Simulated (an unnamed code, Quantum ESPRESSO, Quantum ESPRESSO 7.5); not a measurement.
**Screening and band shifts of 1T-CaCl2, 1 layer**

How does 1T-CaCl2, 1 layer respond to a gate-like field without added charge?

Calculated with Quantum ESPRESSO 7.5; plane-wave DFT, PBE, SG15 norm-conserving pseudopotentials (geometry and cross-check by the unnamed code with PAW datasets; geometry under PBE).

### 1. The structure

The cell holds 3 atoms: 2 Cl and 1 Ca. Cell: a = 3.762 Å, b = 3.762 Å, c = 20.247 Å, α = 90.0°, β = 90.0°, γ = 120.0°. It derives from CaCl2. Vacuum lies along c.

This sheet is a model structure: its symmetry is held, and its stability is not tested here.

### 2. Geometry from the unnamed code

The geometry comes first, from a plane-wave PAW code, so that the later runs on this slab share one structure.

File input.yaml:

```yaml
crystal:
  lattice:
    - [3.762452, 0.0, 0.0]
    - [-1.881226, 3.2583790125, 0.0]
    - [0.0, 0.0, 20.2473141615]
  atoms:
    - { symbol: Cl, position: [0.6666666667, 0.3333333333, 0.4198087673] }
    - { symbol: Ca, position: [0.0, 0.0, 0.5] }
    - { symbol: Cl, position: [0.3333333333, 0.6666666667, 0.5801912327] }
kpoints:
  mp_grid: { grid: [12, 12, 1] }
hamiltonian:
  xc: pbe
scf:
  occupations: { method: fermi_dirac, width: 0.05 }
  convergence: { dr2_threshold: 1.0e-08 }
efield:
  axis: 3
  dipole_correction: true
  ramp_position: 0.97
  ramp_width: 0.04
relax:
  f_tol: 0.01
  cell: { fix: [c, alpha, beta] }
output:
  write_potential: true
  write_density: true
  volumetric_format: npy
```

Command:

```
$ dft run input.yaml --threads 4 --pin off --max-ram 8192MiB --backend cpu --events-out ev --progress --plain --runs-dir out
```

Numbers of over 12 decimals in the logs are rounded to 6 here.

What it wrote:

```text
Warning: relax.cell: scf.convergence.dr2_threshold = 1e-8 eV is looser than the 3e-10 eV advised for a relaxation that steers and ends on the stress (1e-10 eV for each atom of the cell: 3). What an SCF threshold leaves in a stress goes as its square root, and in the free energy as the threshold itself, and one threshold admits the most on a small cell: [figures from the program's tests cut] Set scf.convergence.dr2_threshold to 3e-10 eV or tighter. The threshold is an SCF's pass mark: one that does not reach it within its budget of iterations ends unconverged, or closes short of it on a stop that the run arms, and scf.convergence.dr2_threshold's page says what that costs each kind of run
Engine: dft, aarch64-unknown-linux-gnu
Pseudopotentials: kind: paw
Pseudopotential: Cl, paw, valence charge 7, recommended cutoff 420 eV (normal), Cl.paw
Pseudopotential: Ca, paw, valence charge 10, recommended cutoff 420 eV (normal), Ca.paw
Functional definition: PBE
  parameter kappa = 0.804
  parameter beta = 0.066725
  exchange = pbe_x(kappa = kappa, mu = beta*pi^2/3)
  correlation = pbe_c(beta = beta)
Crystal: 3 atoms, lattice volume = 248.222 Å³
Basis set: ecut = 420 eV, 4891 PW (Γ), exchange–correlation on 54×54×288 points (8 copies of the dense FFT grid, shifted against one another)
Bands: 16, of which v1, the nominal top of the filled ones, is band 12 counted from 1 (11 counted from 0)
Symmetry: 6 space group operations
k-points: 19 of 144 (time reversal used)
Non-local potential: Cl, projectors of the file, l = 0: 2, l = 1: 2, l = 2: 2
Non-local potential: Ca, projectors of the file, l = 0: 3, l = 1: 2, l = 2: 2
PAW form: soft (Blöchl's): semilocal exchange-correlation on the pseudo side does not see the compensation charge
PAW one-centre angular grid: Cl, 110 points (default); XC on 64 Gauss nodes
PAW one-centre angular grid: Ca, 110 points (default); XC on 64 Gauss nodes
Initial density: superposition of atomic densities (neutral atoms: chi_scale 0, normalization atom), corrected by the library's trained network
Initial wavefunctions: pseudopotential atomic-orbital guess
Functional: x = pbe(κ = 0.804, μ = 0.219515), c = pbe(β = 0.066725)
SCF iter   1: F=—  HF=-3982.790808 eV  |F-HF|=—  |Δ(HF+E_count)|=         —  Δρ=4.85e-4  dr2=3.79e-3  ethr=1.77e-3  p=-0.000 e·Å  D=-2.34e-5 V/Å  ΔV_dip=0.00 eV  dr2_dipole=1.58e-8  V_vac-E_F(+/−)=5.53/5.53 eV  ⟨swp⟩=13.7  Hψ=2877  notcnv=0
efield: sawtooth ramp at fractional position 0.9700 (set: `efield.ramp_position`, or a place that a band, a saddle search or an elastic batch's reference lends), width 0.0400; the density the first Hamiltonian is built on has a dipole p = -0.000 e·Å; the dipole correction subtracts the counter field D = -2.34e-5 V/Å, which shifts the + side's vacuum level by +0.00 eV against the − side's; the planar-averaged density in the ramp window peaks in size at 2.0e-6 e/Å³
preconditioner: auto → none  [insulator: Δε(μ)=5.038 eV  Ē_g=14.964 eV  σ=0.050 eV  W_gap=1.00  n_scr=10 (ndim 8)  ℏωp=11.1 eV  f_vac=0.674  D(μ)=0.00/eV (n_scr^D=0)  ε∞_Penn≈1.5]
SCF iter   2: F=—  HF=-3982.794949 eV  |F-HF|=—  |Δ(HF+E_count)|=   4.14e-3  Δρ=9.37e-4  dr2=8.14e-3  ethr=1.58e-5  p=0.000 e·Å  D=5.26e-5 V/Å  ΔV_dip=-0.00 eV  dr2_dipole=3.61e-8  V_vac-E_F(+/−)=5.70/5.70 eV  ⟨swp⟩=2.1  Hψ=731  notcnv=0
SCF iter   3: F=—  HF=-3982.793030 eV  |F-HF|=—  |Δ(HF+E_count)|=   1.92e-3  Δρ=3.05e-4  dr2=8.00e-4  ethr=1.58e-5  p=0.000 e·Å  D=2.70e-6 V/Å  ΔV_dip=-0.00 eV  dr2_dipole=3.33e-10  V_vac-E_F(+/−)=5.67/5.67 eV  ⟨swp⟩=2.0  Hψ=492  notcnv=0
SCF iter   4: F=—  HF=-3982.793134 eV  |F-HF|=—  |Δ(HF+E_count)|=   1.04e-4  Δρ=1.46e-4  dr2=1.40e-4  ethr=3.33e-6  p=0.000 e·Å  D=3.49e-5 V/Å  ΔV_dip=-0.00 eV  dr2_dipole=1.44e-8  V_vac-E_F(+/−)=5.68/5.68 eV  ⟨swp⟩=3.0  Hψ=624  notcnv=0
SCF iter   5: F=—  HF=-3982.793115 eV  |F-HF|=—  |Δ(HF+E_count)|=   1.99e-5  Δρ=4.08e-5  dr2=2.15e-5  ethr=5.84e-7  p=-0.000 e·Å  D=-6.00e-5 V/Å  ΔV_dip=0.00 eV  dr2_dipole=3.80e-8  V_vac-E_F(+/−)=5.69/5.69 eV  ⟨swp⟩=2.2  Hψ=440  notcnv=0
SCF iter   6: F=—  HF=-3982.793107 eV  |F-HF|=—  |Δ(HF+E_count)|=   7.10e-6  Δρ=2.71e-5  dr2=7.30e-6  ethr=8.97e-8  p=0.000 e·Å  D=7.63e-5 V/Å  ΔV_dip=-0.00 eV  dr2_dipole=6.44e-8  V_vac-E_F(+/−)=5.69/5.69 eV  ⟨swp⟩=2.2  Hψ=403  notcnv=0
SCF iter   7: F=—  HF=-3982.793184 eV  |F-HF|=—  |Δ(HF+E_count)|=   7.67e-5  Δρ=1.58e-5  dr2=2.31e-6  ethr=3.04e-8  p=-0.000 e·Å  D=-2.69e-5 V/Å  ΔV_dip=0.00 eV  dr2_dipole=6.49e-9  V_vac-E_F(+/−)=5.69/5.69 eV  ⟨swp⟩=1.6  Hψ=368  notcnv=0
SCF iter   8: F=—  HF=-3982.793184 eV  |F-HF|=—  |Δ(HF+E_count)|=   4.25e-7  Δρ=8.71e-6  dr2=6.75e-7  ethr=9.60e-9  p=-0.000 e·Å  D=-5.47e-7 V/Å  ΔV_dip=0.00 eV  dr2_dipole=1.49e-12  V_vac-E_F(+/−)=5.70/5.70 eV  ⟨swp⟩=3.0  Hψ=572  notcnv=0
SCF iter   9: F=—  HF=-3982.793184 eV  |F-HF|=—  |Δ(HF+E_count)|=   1.80e-7  Δρ=2.36e-6  dr2=4.60e-8  ethr=2.81e-9  p=-0.000 e·Å  D=-1.43e-7 V/Å  ΔV_dip=0.00 eV  dr2_dipole=8.27e-15  V_vac-E_F(+/−)=5.70/5.70 eV  ⟨swp⟩=2.1  Hψ=404  notcnv=0
SCF iter  10: F=-3982.793184 eV  HF=-3982.793184 eV  |F-HF|=9.52e-10  |Δ(HF+E_count)|=   1.22e-8  Δρ=3.52e-7  dr2=1.14e-9  ethr=4.17e-11  p=-0.000 e·Å  D=-8.57e-8 V/Å  ΔV_dip=0.00 eV  dr2_dipole=4.15e-14  V_vac-E_F(+/−)=5.70/5.70 eV  ⟨swp⟩=7.1  Hψ=2021  notcnv=0
SCF 1 converged in 10 iterations: F = -3982.793184 eV  dr2 = 1.14e-9
  greatest PAW one-centre occupation: 0.995 electrons in one spin orbital (limit 2), on the Ca atom at site 1 (counted from 0), in its partial waves of l = 0
relax step   1: F+E_penalty+E_count = -3982.79318360 eV  Δ(F+E_penalty+E_count) = +0.000e0 eV  max|allowed force component| = 2.576e-1 eV/Å  Δτ_max = 0.0000 Å  P = +0.878 GPa  Ω = 248.222 Å³  fix = [c, alpha, beta]  reactions: c -0.540 GPa  (10 SCF iters, accepted)
Crystal: 3 atoms, lattice volume = 273.021 Å³
Basis set: ecut = 420 eV, 5395 PW (Γ), exchange–correlation on 54×54×288 points (8 copies of the dense FFT grid, shifted against one another)
Initial density: handed on by an earlier stage of this run
Initial wavefunctions: those handed on with the density
iter 1 solved again at ethr=2.36e-4 eV; its pass at ethr=3.10e-3 eV (dr2=5.67e-2 eV) is discarded
SCF iter   1: F=—  HF=-3983.010342 eV  |F-HF|=—  |Δ(HF+E_count)|=         —  Δρ=3.32e-3  dr2=5.61e-2  ethr=2.36e-4  p=0.000 e·Å  D=1.28e-7 V/Å  ΔV_dip=-0.00 eV  dr2_dipole=9.47e-15  V_vac-E_F(+/−)=5.40/5.40 eV  ⟨swp⟩=1.1  Hψ=2546  notcnv=0
[...]
SCF iter   6: F=—  HF=-3983.062503 eV  |F-HF|=—  |Δ(HF+E_count)|=   8.25e-5  Δρ=2.95e-6  dr2=2.88e-8  ethr=2.29e-9  p=0.000 e·Å  D=3.63e-6 V/Å  ΔV_dip=-0.00 eV  dr2_dipole=4.27e-12  V_vac-E_F(+/−)=5.29/5.29 eV  ⟨swp⟩=2.0  Hψ=461  notcnv=0
SCF iter   7: F=-3983.062503 eV  HF=-3983.062503 eV  |F-HF|=2.52e-9  |Δ(HF+E_count)|=   3.74e-8  Δρ=6.42e-7  dr2=1.03e-9  ethr=4.17e-11  p=0.000 e·Å  D=2.61e-6 V/Å  ΔV_dip=-0.00 eV  dr2_dipole=2.26e-12  V_vac-E_F(+/−)=5.29/5.29 eV  ⟨swp⟩=9.2  Hψ=1859  notcnv=0
SCF 3 converged in 7 iterations: F = -3983.062503 eV  dr2 = 1.03e-9
relax step   3: F+E_penalty+E_count = -3983.06250277 eV  Δ(F+E_penalty+E_count) = -6.540e-2 eV  max|allowed force component| = 7.097e-2 eV/Å  Δτ_max = 0.0259 Å  P = -0.043 GPa  Ω = 296.145 Å³  energy of the carried Pulay correction = -3.342e-4 eV  fix = [c, alpha, beta]  reactions: c -0.112 GPa  (7 SCF iters, accepted)
[...]
relax step   4: F+E_penalty+E_count = -3983.06415412 eV  Δ(F+E_penalty+E_count) = -1.651e-3 eV  max|allowed force component| = 1.014e-2 eV/Å  Δτ_max = 0.0217 Å  P = -0.008 GPa  Ω = 298.428 Å³  energy of the carried Pulay correction = -3.487e-4 eV  fix = [c, alpha, beta]  reactions: c -0.018 GPa  (6 SCF iters, accepted)
[...]
relax step   5: F+E_penalty+E_count = -3983.06418296 eV  Δ(F+E_penalty+E_count) = -2.883e-5 eV  max|allowed force component| = 1.468e-4 eV/Å  Δτ_max = 0.0033 Å  P = -0.001 GPa  Ω = 298.721 Å³  energy of the carried Pulay correction = -3.505e-4 eV  fix = [c, alpha, beta]  reactions: c -0.003 GPa  (4 SCF iters, accepted)
Basis set: ecut = 420 eV, 5767 PW (Γ), exchange–correlation on 60×60×288 points (8 copies of the dense FFT grid, shifted against one another)
Initial wavefunctions: pseudopotential atomic-orbital guess (no wavefunctions were taken with the density)
iter 1 solved again at ethr=9.05e-6 eV; its pass at ethr=3.10e-3 eV (dr2=2.17e-3 eV) is discarded
SCF iter   1: F=—  HF=-3983.065189 eV  |F-HF|=—  |Δ(HF+E_count)|=         —  Δρ=1.04e-4  dr2=3.61e-6  ethr=9.05e-6  p=0.000 e·Å  D=2.91e-7 V/Å  ΔV_dip=-0.00 eV  dr2_dipole=1.13e-12  V_vac-E_F(+/−)=5.23/5.23 eV  ⟨swp⟩=2.5  Hψ=3403  notcnv=0
efield: sawtooth ramp at fractional position 0.9700 (set: `efield.ramp_position`, or a place that a band, a saddle search or an elastic batch's reference lends), width 0.0400; the density the first Hamiltonian is built on has a dipole p = 0.000 e·Å; the dipole correction subtracts the counter field D = 2.91e-7 V/Å, which shifts the + side's vacuum level by -0.00 eV against the − side's; the planar-averaged density in the ramp window peaks in size at 2.7e-7 e/Å³
eigensolver tolerance schedule: the retry pair's looser diagonalisation over-reported the residual by 600.16 of it (diagonalisation noise at an unbounded share of the residual, at the tolerance the schedule requests for it); recorded, not acted on — ethr = c·dr2/N_el stays at c = 1.0e-1
preconditioner: auto → Resta (q_TF=auto, 1.792 Å⁻¹)  ε∞=1.7  [insulator: Δε(μ)=5.799 eV  Ē_g=10.654 eV  σ=0.050 eV  W_gap=1.00  n_scr=28 (ndim 8)  ℏωp=8.6 eV  f_vac=0.698  D(μ)=0.00/eV (n_scr^D=0)  ε∞_Penn≈1.7  vacuum switching on, ρ_ref=8.2e-3 e/Å³]
SCF iter   2: F=—  HF=-3983.065515 eV  |F-HF|=—  |Δ(HF+E_count)|=   3.26e-4  Δρ=5.26e-5  dr2=9.01e-7  ethr=1.51e-8  p=-0.000 e·Å  D=-1.01e-7 V/Å  ΔV_dip=0.00 eV  dr2_dipole=5.48e-13  V_vac-E_F(+/−)=5.23/5.23 eV  ⟨swp⟩=2.7  Hψ=598  notcnv=0
SCF iter   3: F=—  HF=-3983.065622 eV  |F-HF|=—  |Δ(HF+E_count)|=   1.07e-4  Δρ=3.01e-6  dr2=2.16e-8  ethr=3.75e-9  p=0.000 e·Å  D=8.45e-7 V/Å  ΔV_dip=-0.00 eV  dr2_dipole=4.32e-12  V_vac-E_F(+/−)=5.23/5.23 eV  ⟨swp⟩=2.0  Hψ=456  notcnv=0
SCF iter   4: F=-3983.065622 eV  HF=-3983.065622 eV  |F-HF|=2.93e-9  |Δ(HF+E_count)|=   1.00e-7  Δρ=1.03e-6  dr2=1.08e-9  ethr=4.17e-11  p=0.000 e·Å  D=1.38e-7 V/Å  ΔV_dip=-0.00 eV  dr2_dipole=9.99e-14  V_vac-E_F(+/−)=5.23/5.23 eV  ⟨swp⟩=13.1  Hψ=2326  notcnv=0
SCF 6 converged in 4 iterations: F = -3983.065622 eV  dr2 = 1.08e-9
relax step   6: F+E_penalty+E_count = -3983.06562203 eV  Δ(F+E_penalty+E_count) = -1.439e-3 eV  max|allowed force component| = 2.918e-4 eV/Å  Δτ_max = 0.0000 Å  P = +0.007 GPa  Ω = 298.721 Å³  fix = [c, alpha, beta]  reactions: c -0.000 GPa  stress off target by 1.12e-2 GPa on what of the cell is left free  SCF on the basis re-selected at this cell (its energy is not comparable with the rows above)  (4 SCF iters)
basis re-selected at this cell: Δ(F+E_penalty+E_count) = -1.439e-3 eV, ΔP = +0.008 GPa vs the last step (what re-selecting the basis moved, of the pressure what is left beyond the Pulay correction that the steps carried, after the strain that the cell walked since its last selection, with what the two solves' SCF thresholds leave and, on support functions, any second-order correction that the steps lacked; it is no measure of the basis error at this ecutwfc). The dense FFT grid was sized anew with the basis: this SCF ran on 30×30×144 points, the steps before it on 27×27×144, so part of this shift can come from that change (see relax.cell in the input reference). [rest of the remark cut]
SCF converged after 4 iterations
Free energy (F): -3983.065622 eV
Harris-Foulkes:  -3983.065622 eV  (|F-HF|=2.93e-9)
Internal energy: -3983.065622 eV  (E = F + TS)
E sigma→0 (E₀):  -3983.065622 eV
Fermi energy:    -2.523759 eV
Dipole field:    D = 0.000000 V/Å  (p = 0.000001 e·Å, saw-weighted, corrected)
Work function:   Φ+ = 5.2283 eV   Φ− = 5.2283 eV
Levels:          The Fermi level and band energies are counted from a zero that moves with the ramp; work functions are not
--- Per-component energies (eV) ---
  E_band       = -381.303132
  E_kinetic    = 600.536545
  E_local      = -8816.868050  (includes V_loc(G=0)·N_el)
  E_nonlocal   = 120.231170
  E_hartree    = 4094.756174
  E_xc         = -352.483198
  E_vxc        = -416.453894  (∫ρ·V_xc dr)
  E_paw        = -2176.952092  (= ΣΔE_a)
  E_vpaw       = -58.262618  (= ΣTr[D̂ρ^β])
  E_aug_tail   = 0.000174  (compensation charges beyond the density's cutoff)
  E_efield     = 0.000000  (sawtooth field / dipole correction)
  E_vefield    = -0.000002  (∫n·V_field dr)
  E_ewald      = 2547.713656
  E_smearing   = -0.000000  (= −TS)
  E_closure    = 0.000000  (closes the sum)
  Σ components = -3983.065622   (vs F -3983.065622, Δ=0.00e0)
--- Forces (eV/Å), atoms counted from 1 ---
  atom   1  Cl     0.00000000     0.00000000     0.00029177
  atom   2  Ca     0.00000000     0.00000000    -0.00000500
  atom   3  Cl    -0.00000000    -0.00000000    -0.00028701
  max |Σ_I F_I| component: 2.40e-7 eV/Å
--- Stress (GPa, compression-positive) ---
        0.011236      -0.000000      -0.000000
        0.000000       0.011236       0.000000
       -0.000000       0.000000      -0.000430
  P = ⅓ Tr σ = 0.0073 GPa (0.073 kbar)
--- Band table (eV; the first three rows and the last of 19) ---
  k-point 0: bands = [... 8 lower, -6.3704, -5.5917, -5.5917, -5.5736, 0.6168, 0.9766, 0.9766, 1.6385]
  k-point 1: bands = [... 8 lower, -6.3625, -5.6951, -5.6220, -5.5309, 0.7587, 0.9378, 1.0487, 1.6449]
  k-point 2: bands = [... 8 lower, -6.3400, -5.9339, -5.7039, -5.4703, 0.7366, 1.2350, 1.2459, 1.6401]
  k-point 18: bands = [... 8 lower, -6.7797, -6.0920, -5.8904, -5.8904, 1.1962, 1.4309, 1.4309, 2.5733]
--- Relaxed structure (5 steps of the walk, 5 accepted, 1 SCFs on fresh bases) ---
  F+E_penalty+E_count = -3983.06562203 eV   max|allowed force component| = 2.918e-4 eV/Å   (the final SCF, on the basis selected at the relaxed cell)
  cell:  # Å, volume = 298.7213 Å³
    - [4.127471, 0.0, 0]
    - [-2.063736, 3.574495, 0]
    - [0, 0, 20.2473141615]
  atoms:
    - { symbol: Cl, position: [0.666667, 0.333333, 0.430761] }
    - { symbol: Ca, position: [0, 0, 0.500000] }
    - { symbol: Cl, position: [0.333333, 0.666667, 0.569239] }
```

The job ended after 9.7 s (4 threads of Arm Neoverse V2, shared host; peak memory 0.55 GiB; 37 s of CPU time).

The steps of the relaxation:

```csv
step,energy less that of the first step (eV),largest force component (eV/Å),pressure (GPa),volume (Å³)
1,0.0000,0.2576,0.88,248.22
2,-0.2039,0.1984,0.79,273.02
3,-0.2693,0.0710,-0.04,296.15
4,-0.2710,0.0101,-0.01,298.43
5,-0.2710,0.0001,0.00,298.72
6*,-0.2724,0.0003,0.01,298.72
```

Relaxation steps marked * repeat the geometry before them on a plane-wave basis chosen anew for their cell, so energy and pressure can jump there.

```
cell as run  before  after  change
      a (Å)   3.762  4.127  +9.7 %
      b (Å)   3.762  4.127  +9.7 %
```

The atoms that moved most (Å, along periodic axes as changes of fractional coordinates times the final cell, across vacuum about the mean position):

```
atom     dx     dy      dz  length
 Cl3  0.000  0.000  -0.222   0.222
 Cl1  0.000  0.000   0.222   0.222
```

The relaxed structure:

```xyz
3
Lattice="4.1275 0.0000 0.0000 -2.0637 3.5745 0.0000 0.0000 0.0000 20.2473" Properties=species:S:1:pos:R:3
Cl    2.0637    1.1915    8.7217
Ca    0.0000    0.0000   10.1237
Cl    0.0000    2.3830   11.5256
```

Read from the output:

* free energy: -3983.0656 eV
* Fermi energy: -2.524 eV
* gap by band count: 5.799 eV
* symmetry operations: 6
* dipole along the normal: 8.02e-7 e·Å
* vacuum level at the upper face over a Fermi level inside the gap: 5.228 eV
* vacuum level at the lower face over a Fermi level inside the gap: 5.228 eV

(Part 1 of 6 ends here.)

[Logs are printed without paths, hosts, clocks, repeated set-up lines and the standing remarks that a program may print on its own settings, such as how far it seeks lower states.]

[Hosts, paths, dates, database ids (printed as entryN), source tags and the programs' standing remarks are cut or masked in the printed files.]

[Maps of the electrostatic potential energy from the unnamed code leave out the sawtooth potential of an applied field or a dipole correction, so their vacuum need not be flat; planar profiles and work functions include it.]
